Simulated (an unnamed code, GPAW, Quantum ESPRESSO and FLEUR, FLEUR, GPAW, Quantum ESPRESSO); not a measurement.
# Do the unnamed code, GPAW, Quantum ESPRESSO and FLEUR agree on the magnetism of Eu?

The same cells, starting moments, k meshes and smearing of Eu go to the unnamed code, GPAW, Quantum ESPRESSO and FLEUR. The programs differ in their basis and their treatment of the core, and in the orbitals that the U acts on. How much does that matter?

Main program and level: unnamed code, GPAW, Quantum ESPRESSO and FLEUR; PBE with U = 6 eV on Eu, collinear spins, no spin–orbit coupling, Fermi–Dirac smearing of 0.05 eV.

The database entry behind the starting cell differs from later determinations by our own check (about 0.5 % long), so it need not match the best structure at ambient conditions.

**1. The starting structure**

The structure is cubic, space group Im-3m (No. 229). The conventional cell has a = 4.606 Å, b = 4.606 Å, c = 4.606 Å, α = 90.00°, β = 90.00°, γ = 90.00°. Nearest to Eu lie 8 Eu at 3.99 Å.

**2. The unnamed code: the parallel start**

Plane waves with its own PAW files (soft_1), which freeze the core. Its search for a lower state at the end was switched off for all its runs here.

Contents of input.yaml:

```yaml
crystal:
  lattice:
    - [-2.303, 2.303, 2.303]
    - [2.303, -2.303, 2.303]
    - [2.303, 2.303, -2.303]
  atoms:
    - { symbol: Eu, position: [0.0, 0.0, 0.0], spin: 7.0 }
magnetization:
  spin_polarized: true
kpoints:
  mp_grid: { grid: [10, 10, 10] }
hamiltonian:
  xc: pbe
  hubbard: { sites: [{ species: Eu, l: f, u_eff: 6.0 }] }
  pseudopotentials: { kind: paw, paw: { folder: soft_1 } }
scf:
  occupations: { method: fermi_dirac, width: 0.05 }
  lower_state_search: "off"
checkpoint:
  write: ground.run
  compress: false
  write_wavefunctions: false
  write_every: 100000
```

Launch:

```sh
$ dft run input.yaml --threads 4 --pin off --max-ram 8192MiB --backend cpu --events-out ev --progress --plain --runs-dir out
```

Numbers of over 12 decimals in the logs are rounded to 6 here.

Output:

```text
Eu: projections on atomic orbitals take those of the free atom [Kr 4d10] 4f7 5s2 5p6 5d0 6s2, of charge +0.00 (hamiltonian.pseudopotentials.projection_atoms); the dataset's partial waves leave at most 1.1e-3 of an orbital's norm unspanned inside its sphere
Engine: dft, aarch64-unknown-linux-gnu
Pseudopotentials: kind: paw
Pseudopotential: Eu, paw, valence charge 17, recommended cutoff 420 eV (normal), soft_1/Eu.paw
Functional definition: PBE
  parameter kappa = 0.804
  parameter beta = 0.066725
  exchange = pbe_x(kappa = kappa, mu = beta*pi^2/3)
  correlation = pbe_c(beta = beta)
Crystal: 1 atoms, lattice volume = 48.859 Å³
Basis set: ecut = 420 eV, 959 PW (Γ)
Bands: 16, of which v1, the nominal top of the filled ones, is band 9 counted from 1 (8 counted from 0)
Symmetry: 48 space group operations
Space group: Im-3m (ITA 229), of the structure as read, at distance tolerance 3.7e-5 Å
Magnetic group: BNS 229.140 (UNI 1642), of the structure as read, at distance tolerance 3.7e-5 Å
k-points: 47 of 1000
Non-local potential: Eu, projectors of the file, l = 0: 3, l = 1: 2, l = 2: 2, l = 3: 3
PAW form: soft (Blöchl's): semilocal exchange-correlation on the pseudo side does not see the compensation charge
PAW one-centre angular grid: Eu, 590 points (default); XC on 64 Gauss nodes
Initial density: superposition of atomic densities (chi_scale 0.1, normalization cell)
Starting moments: Σ|m| = 7 μB on 1 of 1 site
Initial wavefunctions: pseudopotential atomic-orbital guess
Functional: x = pbe(κ = 0.804, μ = 0.219515), c = pbe(β = 0.066725)
[...]
SCF iter  17: F=-8766.735403 eV  HF=-8766.735403 eV  |F-HF|=6.73e-9  |Δ(HF+E_count)|=   8.62e-7  Δρ=1.90e-6 (↑1.90e-6 ↓1.74e-6)  dr2=9.85e-10  dr2_m=1.24e-9  M=7.401 μB ∫|m|=7.401 μB  ethr=1.01e-10  ⟨swp⟩=1.4  Hψ=4267  notcnv=0
SCF 1 converged in 17 iterations: F = -8766.735403 eV  dr2 = 9.85e-10
[...]
SCF converged after 17 iterations
an eigenvalue changed by more than its tolerance at an iteration that met the thresholds in force, so the SCF went on 1 time: the last check found none over its tolerance
Magnetization: 7.4015 μB (12.2007 up, 4.7993 down)
Absolute magnetization: 7.4015 μB (∫|ρ↑−ρ↓|, with the PAW one-centre terms)
Spin contamination: 0.0050 ħ² per cell (⟨S²⟩ above its minimum at these occupations)
Per-site moments (μB) at R_I (Å): [(7.159235, 1.645427)]
Free energy (F): -8766.735403 eV
Harris-Foulkes:  -8766.735403 eV  (|F-HF|=6.73e-9)
Internal energy: -8766.723867 eV  (E = F + TS)
E sigma→0 (E₀):  -8766.729635 eV
Entropy (-TS):   -0.011537 eV (-11.537 meV/atom)
Fermi energy:    7.543237 eV
--- Per-component energies (eV) ---
  E_band       = -87.646656
  E_kinetic    = 288.385824
  E_local      = -2444.677216  (includes V_loc(G=0)·N_el)
  E_nonlocal   = 683.934579
  E_hartree    = 964.152342
  E_xc         = -143.745289
  E_vxc        = -167.373737  (∫ρ·V_xc dr)
  E_hubbard    = 0.051160  (on-site DFT+U / exact-exchange correction)
  E_vhub       = -20.852121  (the Hubbard potential's part of the band-sum identity)
  E_paw        = -6470.810822  (= ΣΔE_a)
  E_vpaw       = -355.370097  (= ΣTr[D̂ρ^β])
  E_aug_tail   = -0.000000  (compensation charges beyond the density's cutoff)
  E_ewald      = -1644.014444
  E_smearing   = -0.011537  (= −TS)
  E_closure    = 0.000000  (closes the sum)
  Σ components = -8766.735403   (vs F -8766.735403, Δ=0.00e0)
Occupation matrices written to <dir>
```

It took 2.8 s on 4 threads of Arm Neoverse V1, shared host; peak memory 0.34 GiB.

In the SCF lines HF is the Harris–Foulkes energy and dr2 the Hartree energy of the density residual, in eV; the loop may stop once dr2 is under the threshold and the program's other checks hold. Hψ counts applications of the Hamiltonian.

Site moment by atom:

```
atom  site moment (μB)
 Eu1              7.16
```

The run ends ferromagnetic, with a net moment of 7.40 μB a cell.

**3. GPAW: the parallel start**

Plane waves with the program's own PAW setups, which fix its choice of frozen core and projectors.

Contents of order1.py:

```python
import json
import numpy as np
from ase import Atoms
from ase.parallel import paropen, parprint
from gpaw import GPAW

atoms = Atoms(['Eu'],
    cell=[[-2.303, 2.303, 2.303],
         [2.303, -2.303, 2.303],
         [2.303, 2.303, -2.303]],
    scaled_positions=[[0.0, 0.0, 0.0]],
    pbc=True,
    magmoms=[7.0])
atoms.calc = GPAW(mode={'name': 'pw', 'ecut': 700},
    xc='PBE',
    kpts={'size': (10, 10, 10), 'gamma': True},
    occupations={'name': 'fermi-dirac', 'width': 0.05},
    convergence={'density': 1e-05, 'energy': 1e-05},
    maxiter=200,
    setups={'Eu': ':f,6.0'},
    symmetry={'tolerance': 1e-4},
    txt='order1.txt')
e = atoms.get_potential_energy(force_consistent=True)
res = {'free_energy': e, 'energy_sigma0': atoms.get_potential_energy(), 'fermi_energy': atoms.calc.get_fermi_level()}
res['moments'] = atoms.get_magnetic_moments().tolist()
res['total'] = atoms.get_magnetic_moment()
parprint('site moments (muB):', np.round(res['moments'], 3))
parprint(f"total moment: {res['total']:.3f} muB")
parprint(f'free energy: {e:.6f} eV')
atoms.calc.write('order1.gpw')
n = atoms.calc.get_pseudo_density()
up, down = (atoms.calc.get_pseudo_density(spin=i) for i in (0, 1))
np.savez('grids.npz', density=n, spin=up - down)
with paropen('results.json', 'w') as f:
    json.dump(res, f)
```

Launch:

```sh
$ OMP_NUM_THREADS=1 mpirun -n 4 gpaw python order1.py > order1.log
```

Output:

```text
site moments (muB): [6.849]
total moment: 7.347 muB
free energy: -9.875334 eV

--- order1.txt ---
Input parameters:
  mode=PW(ecut=700),
  convergence={'density': 1e-05, 'energy': 1e-05},
  kpts=MonkhorstPack(size=(10, 10, 10), gamma=True),
  maxiter=200,
  occupations=Occupations(name='fermi-dirac', width=0.05),
  setups={'Eu': ':f,6.0'},
  symmetry=Symmetry(tolerance=0.0001),
  xc=XC(name='PBE')

Diagonalizing LCAO Hamiltonian
Converting LCAO to pw mode

       Eu

Atoms  # Å, Bohr magnetons
|   | symbol |        x |        y |        z |    initial magnetic moments |
|---|--------|----------|----------|----------|-----------------------------|
| 0 |     Eu | 0.000000 | 0.000000 | 0.000000 | ( 0.0000,  0.0000,  7.0000) |

Number of symmetries: 48

BZ-sampling:
  Number of BZ points: 1000
  Number of IBZ points: 47

  Monkhorst-Pack size: [10, 10, 10]
  Monkhorst-Pack shift: [0.05, 0.05, 0.05]

Plane wave coefficients: 2093
Cutoff: 700.0 eV

Spin-components: 2 (collinear spins)
Bands:           19
Projectors:      8
Spin-degeneracy: 1
Datatype:        complex128

Parallelization:
  kpt:    4
  domain: 1
  band:   1

Density:
  Valence electrons: 17.0
  Components: 2
  Grid points: [25 25 25]
  Charge: 0.0  # |e|

Potential:
  Grid points: [25 25 25]

[... setups left out ...]
Reference energy: -295080.811612  # eV

convergence criteria:
- Maximum integral of absolute [dens]ity change: 1e-05 electrons / valence electron
- Maximum [total energy] change in last 3 cyles: 1e-05 eV / valence electron
- Maximum integral of absolute [eigenst]ate change: 4e-08 eV^2 / valence electron
maximum number of iterations: 200

[...]
|iter:   8|   -9.869909 | -4.73 | -3.08 |  +7.3451|
|iter:   9|   -9.869905c| -6.32 | -4.01 |  +7.3468|
|iter:  10|   -9.869904c| -7.61c| -4.51 |  +7.3473|
|iter:  11|   -9.869904c| -8.20c| -5.29c|  +7.3473|

Converged in 11 steps
Energy contributions relative to reference atoms: (reference = -295080.811612)

Energy contributions:
  Kinetic:          41.310022
  Coulomb:         -34.594345
  Zero:             -0.615131
  External:          0.000000
  Xc:              -15.965019
  Entropy:          -0.010860
  Spinorbit:         0.000000
  ----------------------------
  Free energy:      -9.875334
  Extrapolated:     -9.869904

dipole moment: (-12.626088, -12.626088, -12.626088)  # |e|*Ang

Total magnetic moment: (0.000000, 0.000000, 7.347312)

Local magnetic moments
|        x |        y |        z |
|----------|----------|----------|
| 0.000000 | 0.000000 | 6.848699 |  # Eu   0

Fermi level: 5.487
Eigenvalues  # (at kpt = [0.000, 0.000, 0.000])
| band index |      eig [eV] | occ [0-1] |      eig [eV] | occ [0-1] |
|------------|---------------|-----------|---------------|-----------|
|          0 |       -35.469 |     1.000 |       -32.275 |     1.000 |
|          1 |       -14.304 |     1.000 |       -11.903 |     1.000 |
|          2 |       -14.304 |     1.000 |       -11.903 |     1.000 |
|          3 |       -14.304 |     1.000 |       -11.903 |     1.000 |
|          4 |         1.373 |     1.000 |         1.966 |     1.000 |
[...]
|         13 |         7.424 |     0.000 |        14.115 |     0.000 |
|         14 |         7.424 |     0.000 |        14.115 |     0.000 |
|         15 |         8.888 |     0.000 |        14.115 |     0.000 |
|        ... |               |           |               |           |
|         18 |        14.132 |     0.000 |        16.584 |     0.000 |

No gap
No difference between direct/indirect transitions
```

Spin moment in the augmentation sphere by atom:

```
atom  spin moment in the augmentation sphere (μB)
 Eu1                                         6.85
```

The run ends ferromagnetic, with a net moment of 7.35 μB a cell, -0.054 μB from the unnamed code.

**4. Parallel start in Quantum ESPRESSO**

Plane waves with published pseudopotentials, named in the input.

Contents of pw.in:

```
&CONTROL
  calculation = 'scf'
  prefix = 'pwscf'
  outdir = './tmp'
  pseudo_dir = './pseudo'
  disk_io = 'nowf'
/
&SYSTEM
  ibrav = 0
  celldm(1) = 8
  nat = 1
  ntyp = 1
  ecutwfc = 50
  ecutrho = 400
  nbnd = 18
  occupations = 'smearing'
  smearing = 'fd'
  degauss = 0.00367493
  nspin = 2
  starting_magnetization(1) = 0.4118
/
&ELECTRONS
  conv_thr = 2d-09
  electron_maxstep = 150
  mixing_beta = 0.3
/
ATOMIC_SPECIES
Eu    151.9640 Eu.paw.z_17.atompaw.wentzcovitch.v1.2.upf
CELL_PARAMETERS alat
  -0.5440049081266    0.5440049081266    0.5440049081266
   0.5440049081266   -0.5440049081266    0.5440049081266
   0.5440049081266    0.5440049081266   -0.5440049081266
ATOMIC_POSITIONS crystal
Eu      0.0000000000    0.0000000000    0.0000000000
K_POINTS automatic
10 10 10 0 0 0
HUBBARD {atomic}
U Eu-4f 6.0000
```

Launch:

```sh
$ OMP_NUM_THREADS=1 mpirun -n 4 pw.x -nk 4 -in pw.in > pw.out
```

Output:

```text
Program PWSCF v.7.5 starts
     [... lines left out ...]
     number of atoms/cell      =            1
     [... lines left out ...]
     number of electrons       =        17.00
     number of Kohn-Sham states=           18
     kinetic-energy cutoff     =      50.0000  Ry
     charge density cutoff     =     400.0000  Ry
     scf convergence threshold =      2.0E-09
     [... lines left out ...]
     48 Sym. Ops., with inversion, found
     [... lines left out ...]
     number of k points=    47  Fermi-Dirac smearing, width (Ry)=  0.0037
     [... lines left out ...]
     iteration # 14     ecut=    50.00 Ry     beta= 0.30
     [... lines left out ...]
     Magnetic moment per site  (integrated on atomic sphere of radius R)
     atom   1 (R=0.389)  charge= 15.8040  magn=  7.1548
     [... lines left out ...]
     Tr[ns(  1)] (up, down, total) =   6.95001  0.00064  6.95065
     [... lines left out ...]
     the Fermi energy is     7.7657 ev
!    total energy              =    -642.51546537 Ry
     [... lines left out ...]
     estimated scf accuracy    <          7.4E-10 Ry
     smearing contrib. (-TS)   =      -0.00084340 Ry
     [... lines left out ...]
     total magnetization       =     7.39 Bohr mag/cell
     absolute magnetization    =     7.39 Bohr mag/cell
     convergence has been achieved in  14 iterations
   JOB DONE.
```

Spin moment in the atom's sphere by atom:

```
atom  spin moment in the atom's sphere (μB)
 Eu1                                   7.15
```

The run ends ferromagnetic, with a net moment of 7.39 μB a cell, -0.012 μB from the unnamed code.

(Part 1 of 2 ends here.)

[Logs and program files are shortened in this print: banners, set-up blocks, solver, clock and traceback lines can be left out without a mark of their own.]

[Logs are printed without paths, hosts, clocks, repeated set-up lines and the standing remarks that a program may print on its own settings, such as how far it seeks lower states.]

[Hosts, paths, dates, database ids (printed as entryN), source tags and the programs' standing remarks are cut or masked in the printed files.]

[Where a cell is said to come from a database of computed structures, the database is the Materials Project.]
